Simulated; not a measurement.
Entries from a set of simulations; values are calculated unless marked as measured. Some values are withheld and marked by numbers in brackets.

### Lattice dynamics of Y2ClO2F (built on the sites of a database entry of YOF)

Symmetry: P-4m2, No. 115, tetragonal system. The conventional cell has a = 3.968 Å, b = 3.968 Å, c = 5.839 Å, α = 90.00°, β = 90.00°, γ = 90.00°. Y has 4 O at 2.26 Å and 2 F at 2.71 Å and 2 Cl at 2.71 Å nearest. O has 4 Y at 2.26 Å nearest. Nearest to F lie 4 Y at 2.71 Å. Nearest to Cl lie 4 Y at 2.71 Å. Farther neighbours and most contacts between anions are not listed.

```
method                                                  : DFT PBEsol, scalar-relativistic, plane waves, PAW
program                                                 : unnamed code
settings of one run                                     : cutoff 420 eV, 6×6×4 k-mesh, 2×2×2 q-mesh, fixed occupations
cost                                                    : 5 runs, 3.1 min in all on 8 threads of Arm Neoverse V2, shared host (the runs of this entry)
notes                                                   : The structure was built from a prototype and need not be the compound’s stable phase. The program’s warnings: phonon interpolation lacks quadrupole term and vibrations at or below zero. The program warns that the interpolation holds no quadrupole term, so branches close to Γ can be off in this crystal. The starting cell was built on a prototype and not taken from a measurement, so the phase need not exist. The q mesh stands for a supercell only 7.9 Å across, so branches between the solved wavevectors are rough. These are harmonic frequencies at zero temperature: [rest of the remark cut]
space group after relaxation (within 0.01 Å)            : P-4m2
volume per atom                                         : 15.3 Å³
gap on the k-mesh                                       : 5.03 eV
highest optical mode at the zone centre (no LO-TO term) : [1]
top of the zone-centre spectrum with the field          : 551 cm⁻¹
lowest optical zone-centre mode                         : -131 cm⁻¹
mean high-frequency dielectric constant                 : 3.84
largest Born charge (third of the trace)                : 3.75 e
lowest mode on the q mesh (acoustic modes at Γ apart)   : -159 cm⁻¹
highest frequency on the path or at a solved wavevector : 565 cm⁻¹
imaginary modes on the 2×2×2 q mesh                     : yes
```

**Question.** What are the withheld values?

[1] highest optical mode at the zone centre (no LO-TO term) (Y2ClO2F (built on the sites of a database entry of YOF)): 483 cm⁻¹. Without the field, the optical modes at Γ span -131 to 483 cm⁻¹ (negative means imaginary).

[Logs are printed without paths, hosts, clocks, repeated set-up lines and the standing remarks that a program may print on its own settings, such as how far it seeks lower states.]

[Hosts, paths, dates, database ids (printed as entryN), source tags and the programs' standing remarks are cut or masked in the printed files.]
